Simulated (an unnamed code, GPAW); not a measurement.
# STM contrast on Ca/Ir(111)

What would a tunnelling microscope show on Ca/Ir(111)?

Calculated with GPAW 26.7.0 and the unnamed code; unnamed-code plane waves; slab in vacuum with a dipole correction, relaxation; PAW set soft_1, in the first sound run; inputs show where later runs differ.

Report form: the programs' logs are mostly left out.

## Step 1: The structure

The cell holds 17 atoms: 16 Ir and 1 Ca. Its edges and angles: a = 5.431 Å, b = 5.431 Å, c = 23.587 Å, α = 90.0°, β = 90.0°, γ = 60.0°. Vacuum lies along c.

## Step 2: Relaxing the atoms

Forces are removed first; all later runs use this geometry. The lowest 8 atoms are held at bulk positions and keep their forces.

Input file input.yaml:

```yaml
crystal:
  lattice:
    - [5.4305800795, 0.0, 0.0]
    - [2.7152900398, 4.7030203061, 0.0]
    - [0.0, 0.0, 23.5872822208]
  atoms:
    - { symbol: Ir, position: [0.0, 0.0, 0.2967700956] }
    - { symbol: Ir, position: [0.1666666666, 0.1666666667, 0.3907624858] }
    - { symbol: Ir, position: [0.3333333334, 0.3333333334, 0.484754876] }
    - { symbol: Ir, position: [0.0, 0.0, 0.5787472661] }
    - { symbol: Ir, position: [0.0, 0.5, 0.2967700956] }
    - { symbol: Ir, position: [0.1666666667, 0.6666666667, 0.3907624858] }
    - { symbol: Ir, position: [0.3333333334, 0.8333333334, 0.484754876] }
    - { symbol: Ir, position: [0.0, 0.5, 0.5787472661] }
    - { symbol: Ir, position: [0.5, 0.0, 0.2967700956] }
    - { symbol: Ir, position: [0.6666666666, 0.1666666667, 0.3907624858] }
    - { symbol: Ir, position: [0.8333333334, 0.3333333334, 0.484754876] }
    - { symbol: Ir, position: [0.5, 0.0, 0.5787472661] }
    - { symbol: Ir, position: [0.5, 0.5, 0.2967700956] }
    - { symbol: Ir, position: [0.6666666666, 0.6666666667, 0.3907624858] }
    - { symbol: Ir, position: [0.8333333334, 0.8333333334, 0.484754876] }
    - { symbol: Ir, position: [0.5, 0.5, 0.5787472661] }
    - { symbol: Ca, position: [0.1666666667, 0.1666666667, 0.7032299044] }
kpoints:
  mp_grid: { grid: [7, 7, 1] }
hamiltonian:
  xc: pbe
  pseudopotentials: { kind: paw, paw: { folder: soft_1 } }
scf:
  occupations: { method: fermi_dirac, width: 0.1 }
efield:
  axis: 3
  dipole_correction: true
  ramp_width: 0.05
relax:
  f_tol: 0.02
  max_steps: 60
  constraints: [{ sites: [0, 1, 4, 5, 8, 9, 12, 13] }]
output:
  write_potential: true
  write_density: true
  volumetric_format: npy
```

The run is started by

```
$ dft run input.yaml --threads 4 --pin off --max-ram 8192MiB --backend cpu --events-out ev --progress --plain --runs-dir out
```

It took 2.7 min on 4 threads of Arm Neoverse V2, shared host; peak memory 2.3 GiB; 10 min of CPU time.

Step by step:

```csv
step,energy less that of the first step (eV),largest force component (eV/Å)
1,0.0000,1.7206
2,-0.3558,1.5211
3,-0.6199,0.8736
4,-0.7136,0.1824
5,-0.7189,0.0351
6,-0.7190,0.0078
```

Forces are held to the 6 operations that the run works with; a distortion that breaks them can't arise in this run.

The atoms that moved most (Å):

```csv
atom,dx,dy,dz,length
Ca17,0.000,0.000,-0.595,0.595
Ir16,0.000,0.000,0.063,0.063
Ir15,0.000,0.000,-0.050,0.050
Ir12,0.026,-0.015,0.010,0.032
Ir4,-0.026,-0.015,0.010,0.032
Ir8,0.000,0.030,0.010,0.032
Ir11,-0.001,0.001,0.024,0.024
Ir7,0.000,-0.002,0.024,0.024
```

This step gave:

```
free energy             : -192800.9541 eV
smearing term TS        : 0.6364 eV
symmetry operations     : 6
upper work function     : 2.129 eV
lower work function     : 5.509 eV
dipole along the normal : 0.4771 e·Å
dipole field            : 0.1433 V/Å
vacuum level above      : 10.04 eV
vacuum level below      : 13.42 eV
```

The electrostatic potential energy of an electron (with the applied field's), less the Fermi level, planar mean oscillates, so the rows of the table below give means over windows of 2.36 Å about each position, cut where the curve ends. Its maxima inside the range that stand out by 2 % of the span (Å: eV): 0.7: 5.51, 8.1: -1.77, 10.3: -1.98, 12.5: -1.69, 15.0: 1.71. Its minima: 7.1: -25.0, 9.3: -25.5, 11.5: -25.5, 13.7: -25.2, 16.1: -3.39.

Electrostatic potential energy of an electron (with the applied field's), less the Fermi level, planar mean against z; means over each step:

```csv
z (Å),"electrostatic potential energy of an electron (with the applied field's), less the Fermi level, planar mean (eV)"
1.18,5.30
3.54,5.48
5.90,-4.72
8.26,-14.4
10.62,-14.4
12.98,-13.8
15.34,-2.36
17.70,1.02
20.06,2.08
22.42,2.26
```

The valence density, planar mean oscillates, so the rows of the table below give means over windows of 2.21 Å about each position, cut where the curve ends. Its maxima inside the range that stand out by 2 % of the span (Å: e/Å³): 6.9: 2.20, 9.3: 2.22, 11.5: 2.22, 13.7: 2.22, 15.9: 0.329. Its minima: 8.1: 0.383, 10.3: 0.379, 12.5: 0.372, 15.2: 0.129.

Valence density, planar mean against z; means over each step:

```csv
z (Å),"valence density, planar mean (e/Å³)"
1.10,0
3.31,4.9e-4
5.53,0.266
7.73,1.20
9.95,1.20
12.16,1.19
14.37,0.998
16.57,0.147
18.79,0.00227
21.00,1.4e-4
```

The relaxation lowered the energy of the cell by 0.719 eV.

## Step 3: Plane waves, PBE

The work function is the vacuum plateau of the electrostatic potential less the Fermi level; a dipole layer lets the two faces have plateaus of their own.

This step: GPAW, PAW setups; slab in vacuum (GPAW 26.7.0).

Input file run.py:

```python
import json
import numpy as np
from ase import Atoms
from ase.dft.stm import STM
from gpaw import GPAW, PW

slab = Atoms(
    ['Ir', 'Ir', 'Ir', 'Ir', 'Ir', 'Ir', 'Ir', 'Ir', 'Ir', 'Ir', 'Ir', 'Ir', 'Ir', 'Ir', 'Ir', 'Ir', 'Ca'],
    positions=[
        [0.00000, 0.00000, 7.00000],
        [1.35765, 0.78384, 9.21703],
        [2.71666, 1.56846, 11.45789],
        [-0.02609, -0.01506, 13.66131],
        [1.35765, 2.35151, 7.00000],
        [2.71529, 3.13535, 9.21703],
        [4.07294, 3.91761, 11.45789],
        [1.35765, 2.38163, 13.66131],
        [2.71529, -0.00000, 7.00000],
        [4.07294, 0.78384, 9.21703],
        [5.42921, 1.56846, 11.45789],
        [2.74138, -0.01506, 13.66131],
        [4.07294, 2.35151, 7.00000],
        [5.43058, 3.13535, 9.21703],
        [6.78823, 3.91918, 11.38368],
        [4.07294, 2.35151, 13.71447],
        [1.35765, 0.78384, 15.99277]],
    cell=[[5.43058, -0.0, 0.0], [2.71529, 4.70302, 0.0], [0.0, 0.0, 23.58728]],
    pbc=[True, True, False])

slab.calc = GPAW(mode=PW(400), xc='PBE', kpts={'size': (7, 7, 1), 'gamma': True},
                 occupations={'name': 'fermi-dirac', 'width': 0.1}, nbands='160%',
                 convergence={'density': 1e-05}, maxiter=200,
                 poissonsolver={'dipolelayer': 'xy'},
                 symmetry={'tolerance': 1e-3}, txt='slab.txt')
result = {}
energy = slab.get_potential_energy()
fermi = slab.calc.get_fermi_level()
v = slab.calc.get_electrostatic_potential().mean((0, 1)) - fermi
n = slab.calc.get_pseudo_density().mean((0, 1))
L = slab.cell[2, 2]
z = np.arange(len(v)) * L / len(v)
low, high = slab.positions[:, 2].min(), slab.positions[:, 2].max()
below, above = np.interp([low - 4.8, high + 4.8], z, v)
slopes = [np.interp(x, z, np.gradient(v, z)) for x in (low - 4.8, high + 4.8)]
eps = np.array([[slab.calc.get_eigenvalues(k, s) for k in range(len(slab.calc.get_ibz_k_points()))]
                for s in range(slab.calc.get_number_of_spins())]) - fermi
top, bottom = eps[eps < 0].max(), eps[eps > 0].min()
dipole = slab.get_dipole_moment()[2]
print(f'energy {energy:.4f} eV, Fermi level {fermi:.4f} eV, dipole {dipole:.5f} e A')
print(f'potential 4.8 A off the faces, from the Fermi level: lower {below:.4f} eV, upper {above:.4f} eV')
print(f'slope of the potential there: lower {slopes[0]:.5f}, upper {slopes[1]:.5f} eV/A')
print(f'nearest levels on the mesh: {top:.4f} and {bottom:.4f} eV')
print('magnetic moment', round(slab.get_magnetic_moment(), 3))
result.update(energy=energy, fermi=fermi, dipole=dipole, below=below, above=above, slopes=slopes, edges=[top, bottom],
              z=z.tolist(), v=v.tolist(), n=n.tolist(), positions=slab.positions.tolist(),
              forces=slab.get_forces(apply_constraint=False).tolist(), moments=slab.get_magnetic_moments().tolist())

# Images need the states of the whole zone, up to time reversal
slab.calc = slab.calc.fixed_density(symmetry={'point_group': False}, txt='states.txt', nbands='250%',
                                    convergence={'bands': 'CBM+1.3'})
stm = STM(slab)
result['stm'] = []
for bias in [-1.0, 1.0]:
    height = high + 3.0
    current = stm.get_averaged_current(bias, height)
    x, y, h = stm.scan(bias, current)
    i, f = divmod(height / L * stm.ldos.shape[2], 1)
    I = abs((1 - f) * stm.ldos[:, :, int(i)] + f * stm.ldos[:, :, int(i) + 1])
    print(f'bias {bias} V: mean current at 3.0 A {current:.4e}, corrugation {np.ptp(h):.4f} A')
    result['stm'].append(dict(bias=bias, current=current, h=(h - high).tolist(), I=I.tolist()))
json.dump(result, open('result.json', 'w'))
```

The run is started by

```
$ OMP_NUM_THREADS=1 OPENBLAS_NUM_THREADS=1 python run.py
```

Numbers from this step:

| Quantity | Value |
| --- | --- |
| dipole along the normal | 0.4753 e·Å |
| levels nearest the Fermi level on the mesh | -0.01563, 0.001553 eV from the Fermi level |
| upper work function | 2.128 eV |
| lower work function | 5.503 eV |
| corrugation -1 | 0.6717 Å |
| corrugation 1 | 0.7862 Å |

The electrostatic potential energy of an electron (without an applied field's), less the Fermi level, planar mean oscillates, so the rows of the table below give means over windows of 2.37 Å about each position, cut where the curve ends. Its maxima inside the range that stand out by 2 % of the span (Å: eV): 1.6: 5.50, 8.1: -1.75, 10.3: -1.96, 12.5: -1.66, 15.1: 1.71. Its minima: 7.1: -30.7, 9.3: -31.2, 11.5: -31.1, 13.7: -30.9, 16.0: -4.51.

Electrostatic potential energy of an electron (without an applied field's), less the Fermi level, planar mean against z; means over each step:

```csv
z (Å),"electrostatic potential energy of an electron (without an applied field's), less the Fermi level, planar mean (eV)"
1.19,5.37
3.56,5.48
5.93,-5.71
8.29,-15.6
10.67,-15.3
13.04,-14.5
15.41,-2.11
17.77,1.13
20.14,2.10
22.52,2.21
```

The pseudo valence density, planar mean oscillates, so the rows of the table below give means over windows of 2.32 Å about each position, cut where the curve ends. Its maxima inside the range that stand out by 2 % of the span (Å: e/Å³): 6.9: 2.25, 9.3: 2.27, 11.4: 2.23, 13.7: 2.27, 16.0: 0.371. Its minima: 8.2: 0.391, 10.3: 0.378, 12.6: 0.380, 15.2: 0.127.

The pseudo valence density, planar mean by z; means over each step:

```csv
z (Å),"pseudo valence density, planar mean (e/Å³)"
1.16,0
3.48,8.7e-4
5.80,0.469
8.12,1.11
10.44,1.10
12.76,1.08
15.08,0.418
17.40,0.0450
19.72,7.9e-4
22.04,3.4e-5
```

Tip height over the top atom over a1 and a2. Sample bias -1 V, constant current at the mean current 3.0 Å over the top atom.

Ten even steps from '0' (2.65 Å) to '9' (3.33 Å):
```
456778888877665432110001233
345667777777655432110000123
334556677776654432110000012
223455666666554432110000001
122344555555544332110000000
112233444555444332110000000
111223334444443332211000000
111222333333333322211111111
112222223333333222222111111
222222222222222222222222222
333332222222222222223333333
444333332222222222233334444
555444333222222222333444455
666555443322222222334445556
666666554333222222334455666
777776655443322222334556677
888887766544322222334556777
888888776654332222334556778
899999887665433222334456778
899999988765543322233456778
899999998776543322233456678
899999999876654322223345678
899999999887654332222345567
789999999887654332222234567
788999999887665432211223456
678899999887665432111122345
567788888887665432111112334
```
Columns: a1 from 0 to 0.963; rows upwards: a2 from 0 to 0.963.

Local density of states summed over the bias window over a1 and a2. Sample bias -1 V, constant height 3.0 Å over the top atom.

Ten even steps from '_' (1.60 × 1e-4 arbitrary) to '@' (3.76 × 1e-4 arbitrary):
```
::--==++****######****++++==--::....____________....::
::::--==++++********++++====--::....______________....
..::::--====++++++++++====----::....________________..
....::::----============----::::....__________________
__......::::----------------::::....__________________
____......::::::--------::::::::....__________________
______........::::::::::::::::........________________
______............::::::::............________________
______....................................____________
......................................................
......................................................
::::::::::................................::::::::::::
--------::::::..........................::::::::------
======------::::::......................::::------====
++++++======----::::..................::::::----====++
******++++++====--::::................::::----====++++
**####******++====--::::..............::::----==++++**
############**++++==--::::............::::----==++****
##%%%%%%%%%%##**++++==--::::............::----==++**##
%%%%@@@@@@%%%%##**++====--::............::::--==++**##
%%%%@@@@@@@@@@%%##**++==--::::............::--==++**##
##%%@@@@@@@@@@%%%%##**++==--::............::::--==++**
##%%%%@@@@@@@@@@%%##**++==--::::............::--==++**
**##%%@@@@@@@@@@%%##**++==----::..............::--==++
++**##%%%%@@@@@@%%####**++==--::....______....::::--==
==++**##%%%%%%%%%%####**++==--::....________....::::--
--==++**####%%%%####****++==--::....__________....::::
```
Columns: a1 from 0 to 0.963; rows upwards: a2 from 0 to 0.963.

Tip height over the top atom over a1 and a2. Sample bias 1 V, constant current at the mean current 3.0 Å over the top atom.

Ten even steps from '0' (2.60 Å) to '9' (3.38 Å):
```
556778888887765432110011234
455667777777665432110000123
344566677776655432110000012
233455666666554432110000001
123344555555544332110000001
112233444444443332110000000
111222333333333322111000000
111122222333332222211111111
111222222222222222221111111
222222211111111111222222222
333322221111111111222333333
444433221110000111223334444
555544332111000011223344555
666655443211000011233445566
777666544321100011233455667
777777655432111011233456677
888887766543211111233456778
889988876654321111233456778
899999887665432111223456778
999999988765443221223456778
999999998876543222223456678
899999999877654322222345678
899999999887654322222345667
889999999987665432212234567
788999999987765432111233456
678899999887765432111123455
667888998887765432111112345
```
Columns: a1 from 0 to 0.963; rows upwards: a2 from 0 to 0.963.

Local density of states summed over the bias window over a1 and a2. Sample bias 1 V, constant height 3.0 Å over the top atom.

Ten even steps from '0' (3.20 × 1e-3 arbitrary) to '9' (6.75 × 1e-3 arbitrary):
```
234566677665443211000000112
223445566655433211000000011
122334455554433211000000001
112233344444332211000000000
011122233333322211000000000
001111222222222111000000000
000011111222111111000000000
000001111111111110000000000
000000000111110000000000000
111110000000000000001111111
111111100000000000011111111
222211110000000000011122222
333222111000000000011222333
444333221100000000111223334
555443322110000000111233444
666554433211000000112234455
677666543321100000112234556
777777654332110000112234566
788888765433211000011234567
789998876543221100011234567
789999987654321110011223456
789999988764332110011123456
788999998765432111001123346
678999998765432211000112345
567889998776543211000112234
456788888776543211000011223
345677777766543211000001122
```
Columns: a1 from 0 to 0.963; rows upwards: a2 from 0 to 0.963.

Force by atom:

```csv
atom,x (eV/Å),y (eV/Å),z (eV/Å),size
Ir1,0.030,0.017,0.176,0.179
Ir2,0.000,0.000,0.034,0.034
Ir3,0.003,0.002,-0.001,0.004
Ir4,-0.016,-0.009,-0.060,0.063
Ir5,0.000,-0.034,0.176,0.179
Ir6,0.110,-0.064,-0.215,0.250
Ir7,0.000,-0.004,-0.001,0.004
Ir8,0.000,0.018,-0.060,0.063
Ir9,-0.030,0.017,0.176,0.179
Ir10,0.000,0.127,-0.215,0.250
Ir11,-0.003,0.002,-0.001,0.004
Ir12,0.016,-0.009,-0.060,0.063
Ir13,0.000,0.000,0.224,0.224
Ir14,-0.110,-0.064,-0.215,0.250
Ir15,0.000,0.000,0.024,0.024
Ir16,0.000,0.000,-0.037,0.037
Ca17,0.000,0.000,0.058,0.058
```

The potential is flat to 0.02 eV/Å where it is read, so the vacuum is wide enough. The geometry is the other program's minimum; here the largest force on a free atom is 0.063 eV/Å.

(Continued in part 2 of 2.)

[Logs are printed without paths, hosts, clocks, repeated set-up lines and the standing remarks that a program may print on its own settings, such as how far it seeks lower states.]

[Hosts, paths, dates, database ids (printed as entryN), source tags and the programs' standing remarks are cut or masked in the printed files.]
